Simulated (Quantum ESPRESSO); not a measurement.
# Ga2S2, layer by layer, part 6 of 7

What does each added layer of Ga2S2 bring in screening, and what does it do to the gap?

Quantum ESPRESSO 7.5; plane-wave DFT, PBE, GBRV ultrasoft pseudopotentials.

So far. Step 8 (Bands along a path, 1 layer: no field): Along this path the valence top lies between K and Γ and the conduction bottom at M. Step 10 (Relaxing cell and ions, 2 layers):  The last row is no step: it is a fresh SCF in the final cell with a new plane-wave basis, -0 meV from the row before.

**11. Ground state, 2 layers: no field**

Level of this step: plane-wave DFT, PBE, GBRV ultrasoft pseudopotentials (Quantum ESPRESSO 7.5).

The input, n2.f0.in:

```
&control
  prefix = 'n2.f0'
  outdir = './out'
  pseudo_dir = './pseudo'
  calculation = 'scf'
  tprnfor = .true.
  tefield = .true.
  dipfield = .true.
/
&system
  ibrav = 0
  nat = 8
  ntyp = 2
  ecutwfc = 40
  ecutrho = 200
  occupations = 'smearing'
  smearing = 'fd'
  degauss = 0.004
  edir = 3
  emaxpos = 0.97
  eopreg = 0.04
  eamp = 0.0
  nbnd = 54
/
&electrons
  conv_thr = 1e-09
  mixing_beta = 0.4
  electron_maxstep = 120
  mixing_mode = 'plain'
/
ATOMIC_SPECIES
  S   32.0600  s_pbe_v1.4.uspp.F.UPF
  Ga  69.7230  ga_pbe_v1.4.uspp.F.UPF
CELL_PARAMETERS angstrom
  3.59013766000000 0.00000000000000 0.00000000000000
  -1.79506883000000 3.10915041700000 0.00000000000000
  0.00000000000000 0.00000000000000 29.17750322100000
ATOMIC_POSITIONS crystal
  S   0.333333333300 0.666666666700 0.287976794800
  Ga  0.000000000000 0.000000000000 0.325478209900
  Ga  0.000000000000 0.000000000000 0.409434194400
  S   0.333333333300 0.666666666700 0.446799330000
  S   0.000000000000 0.000000000000 0.553200670000
  Ga  0.333333333300 0.666666666700 0.590565805600
  Ga  0.333333333300 0.666666666700 0.674521790100
  S   0.000000000000 0.000000000000 0.712023205200
K_POINTS automatic
  12 12 1 0 0 0
```

Run with:

```bash
$ OMP_NUM_THREADS=1 mpirun -n 4 pw.x -nk 4 -in n2.f0.in > n2.f0.out
```

Output:

```text
[banner, memory and clock lines left out]
Program PWSCF v.7.5 starts
[...]
number of electrons       =       100.00
     number of Kohn-Sham states=           54
     kinetic-energy cutoff     =      40.0000  Ry
     charge density cutoff     =     200.0000  Ry
[...]
number of k points=    74  Fermi-Dirac smearing, width (Ry)=  0.0040
[...]
Dense  grid:   104949 G-vectors     FFT dimensions: (  32,  32, 250)
[...]
negative rho (up, down):  2.927E-03 0.000E+00
[...]
Starting wfcs are   64 randomized atomic wfcs
[...]
negative rho (up, down):  1.592E-03 0.000E+00
[...]
estimated scf accuracy    <      16.78683641 Ry
[...]
negative rho (up, down):  1.154E-03 0.000E+00
[...]
estimated scf accuracy    <       1.95533322 Ry
[...]
negative rho (up, down):  8.476E-04 0.000E+00
[...]
estimated scf accuracy    <       0.25298668 Ry
[...]
negative rho (up, down):  6.877E-04 0.000E+00
[...]
estimated scf accuracy    <       0.03915790 Ry
[...]
negative rho (up, down):  5.968E-04 0.000E+00
[...]
estimated scf accuracy    <       0.05606030 Ry
[...]
negative rho (up, down):  5.330E-04 0.000E+00
[...]
estimated scf accuracy    <       0.01847731 Ry
[...]
negative rho (up, down):  4.933E-04 0.000E+00
[...]
estimated scf accuracy    <       0.00118338 Ry
[...]
negative rho (up, down):  4.696E-04 0.000E+00
[...]
estimated scf accuracy    <       0.00013054 Ry
[...]
negative rho (up, down):  4.554E-04 0.000E+00
[...]
estimated scf accuracy    <       0.00006207 Ry
[...]
negative rho (up, down):  4.470E-04 0.000E+00
[...]
estimated scf accuracy    <       0.00003479 Ry
[...]
negative rho (up, down):  4.417E-04 0.000E+00
[...]
estimated scf accuracy    <       0.00000520 Ry
[...]
negative rho (up, down):  4.386E-04 0.000E+00
[...]
estimated scf accuracy    <       0.00000028 Ry
[...]
negative rho (up, down):  4.368E-04 0.000E+00
[...]
estimated scf accuracy    <       0.00000025 Ry
[...]
negative rho (up, down):  4.357E-04 0.000E+00
[...]
estimated scf accuracy    <       0.00000001 Ry
[...]
negative rho (up, down):  4.350E-04 0.000E+00
[...]
estimated scf accuracy    <          9.8E-09 Ry
[...]
negative rho (up, down):  4.346E-04 0.000E+00
[...]
Total length         52.9320 bohr
[...]
estimated scf accuracy    <          3.8E-09 Ry
[...]
negative rho (up, down):  4.340E-04 0.000E+00
[...]
Computed dipole along edir(3) :
        Dipole                0.0000 Ry au,          0.0000 Debye
        Dipole field          0.0000 Ry au,
        Potential amp.       -0.0000 Ry
        Total length         52.9320 bohr
[...]
the Fermi energy is     1.7392 ev
!    total energy              =   -1758.13674492 Ry
     estimated scf accuracy    <          6.9E-11 Ry
     smearing contrib. (-TS)   =      -0.00000000 Ry
     internal energy E=F+TS    =   -1758.13674492 Ry
[...]
one-electron contribution =   -9060.35872959 Ry
     hartree contribution      =    4541.39434443 Ry
     xc contribution           =    -228.00567352 Ry
     ewald contribution        =    2988.83331377 Ry
     electric field correction =       0.00000000 Ry
     convergence has been achieved in  17 iterations
     negative rho (up, down):  4.340E-04 0.000E+00
[...]
Total force =     0.005739     Total SCF correction =     0.000049
[...]
```

Elapsed: 6.8 min, on 4 MPI ranks of Arm Neoverse V1, shared host; peak memory 1.3 GiB; 27 min of CPU time.

This step gave:

* free energy: -23920.6690 eV
* Fermi energy: 1.739 eV
* dipole along the normal: 0 e·Å
* valence top, on the run's zero: 0.6755 eV
* conduction bottom, on the run's zero: 2.767 eV
* gap by band count: 2.091 eV

**12. Electrostatic potential, 2 layers**

The input, n2.f0.pot.in:

```
&inputpp
  prefix = 'n2.f0'
  outdir = './out'
  filplot = 'n2.f0.pot.dat'
  plot_num = 11
/
```

Run with:

```bash
$ OMP_NUM_THREADS=1 mpirun -n 4 pp.x -in n2.f0.pot.in > n2.f0.pot.out
```

The job ended after 1.1 s (4 MPI ranks; peak memory 0.12 GiB).

Numbers from this step:

| Item | Value |
| --- | --- |
| slope of the potential above | 3.66e-5 eV/Å |
| upper vacuum line continued to the top atoms, over the valence top | 5.954 eV |
| slope of the potential below | -3.74e-5 eV/Å |
| lower vacuum line continued to the bottom atoms, over the valence top | 5.954 eV |
| vacuum level at the upper face over the valence top of the mesh | 5.955 eV |
| vacuum level at the lower face over the valence top of the mesh | 5.955 eV |

**13. Self-consistent run, 2 layers: field 0.1 V/Å**

n2.f1.in, as its differences from the input of step 11:

```diff
@@ -1,3 +1,3 @@
 &control
-  prefix = 'n2.f0'
+  prefix = 'n2.f1'
   outdir = './out'
@@ -21,3 +21,3 @@
   eopreg = 0.04
-  eamp = 0.0
+  eamp = 0.00194469
   nbnd = 54
@@ -29,2 +29,3 @@
   mixing_mode = 'plain'
+  startingpot = 'file'
 /
```

Run with:

```bash
$ cp -r out/n2.f0.save out/n2.f1.save
$ OMP_NUM_THREADS=1 mpirun -n 4 pw.x -nk 4 -in n2.f1.in > n2.f1.out
```

Output:

```text
[banner, memory and clock lines left out]
Program PWSCF v.7.5 starts
[...]
number of electrons       =       100.00
     number of Kohn-Sham states=           54
     kinetic-energy cutoff     =      40.0000  Ry
     charge density cutoff     =     200.0000  Ry
[...]
number of k points=    74  Fermi-Dirac smearing, width (Ry)=  0.0040
[...]
Dense  grid:   104949 G-vectors     FFT dimensions: (  32,  32, 250)
[...]
The initial density is read from file :
[...]
negative rho (up, down):  4.340E-04 0.000E+00
[...]
Starting wfcs are   64 randomized atomic wfcs
[...]
negative rho (up, down):  4.336E-04 0.000E+00
[...]
estimated scf accuracy    <       0.01598560 Ry
[...]
negative rho (up, down):  4.334E-04 0.000E+00
[...]
estimated scf accuracy    <       0.08782498 Ry
[...]
negative rho (up, down):  4.336E-04 0.000E+00
[...]
estimated scf accuracy    <       0.00004974 Ry
[...]
negative rho (up, down):  4.336E-04 0.000E+00
[...]
estimated scf accuracy    <       0.00001261 Ry
[...]
negative rho (up, down):  4.337E-04 0.000E+00
[...]
estimated scf accuracy    <       0.00000671 Ry
[...]
negative rho (up, down):  4.337E-04 0.000E+00
[...]
estimated scf accuracy    <       0.00000069 Ry
[...]
negative rho (up, down):  4.338E-04 0.000E+00
[...]
estimated scf accuracy    <       0.00000005 Ry
[...]
negative rho (up, down):  4.338E-04 0.000E+00
[...]
estimated scf accuracy    <       0.00000001 Ry
[...]
negative rho (up, down):  4.338E-04 0.000E+00
[...]
estimated scf accuracy    <          6.9E-09 Ry
[...]
negative rho (up, down):  4.338E-04 0.000E+00
[...]
estimated scf accuracy    <          1.0E-09 Ry
[...]
negative rho (up, down):  4.338E-04 0.000E+00
[...]
Computed dipole along edir(3) :
        Dipole                0.1473 Ry au,          0.3744 Debye
        Dipole field          0.0008 Ry au,
        E field amplitude [Ha a.u.]:  1.9447E-03
        Potential amp.        0.1167 Ry
        Total length         52.9320 bohr
[...]
the Fermi energy is     1.7525 ev
!    total energy              =   -1758.13703151 Ry
     estimated scf accuracy    <          9.7E-11 Ry
     smearing contrib. (-TS)   =      -0.00000000 Ry
     internal energy E=F+TS    =   -1758.13703151 Ry
[...]
one-electron contribution =   -9060.35695986 Ry
     hartree contribution      =    4541.39268297 Ry
     xc contribution           =    -228.00561953 Ry
     ewald contribution        =    2988.83331377 Ry
     electric field correction =      -0.00044886 Ry
     convergence has been achieved in  11 iterations
     negative rho (up, down):  4.338E-04 0.000E+00
[...]
Total force =     0.006117     Total SCF correction =     0.000084
[...]
```

Elapsed: 5.1 min, on 4 MPI ranks; peak memory 1.3 GiB.

This step gave:

| Quantity | Value |
| --- | --- |
| free energy | -23920.6729 eV |
| Fermi energy | 1.752 eV |
| dipole along the normal | 0.07795 e·Å |
| valence top, on the run's zero | 0.6998 eV |
| conduction bottom, on the run's zero | 2.764 eV |
| gap by band count | 2.064 eV |

**14. Potential by pp.x, 2 layers**

The input, n2.f1.pot.in:

```
&inputpp
  prefix = 'n2.f1'
  outdir = './out'
  filplot = 'n2.f1.pot.dat'
  plot_num = 11
/
```

Run with:

```bash
$ OMP_NUM_THREADS=1 mpirun -n 4 pp.x -in n2.f1.pot.in > n2.f1.pot.out
```

Run time: 1.1 s. Hardware: 4 MPI ranks; peak memory 0.12 GiB.

Numbers from this step:

- slope of the potential above: 0.1000 eV/Å
- upper vacuum line continued to the top atoms, over the valence top: 5.934 eV
- slope of the potential below: 0.09996 eV/Å
- lower vacuum line continued to the bottom atoms, over the valence top: 5.960 eV

The slope in the vacuum is 0.100 eV/Å for an applied 0.10 V/Å, as it should be.

[end of part 6 of 7]

[Logs are printed without paths, hosts, clocks, repeated set-up lines and the standing remarks that a program may print on its own settings, such as how far it seeks lower states.]

[Hosts, paths, dates, database ids (printed as entryN), source tags and the programs' standing remarks are cut or masked in the printed files.]

[Maps of the electrostatic potential energy from the unnamed code leave out the sawtooth potential of an applied field or a dipole correction, so their vacuum need not be flat; planar profiles and work functions include it.]
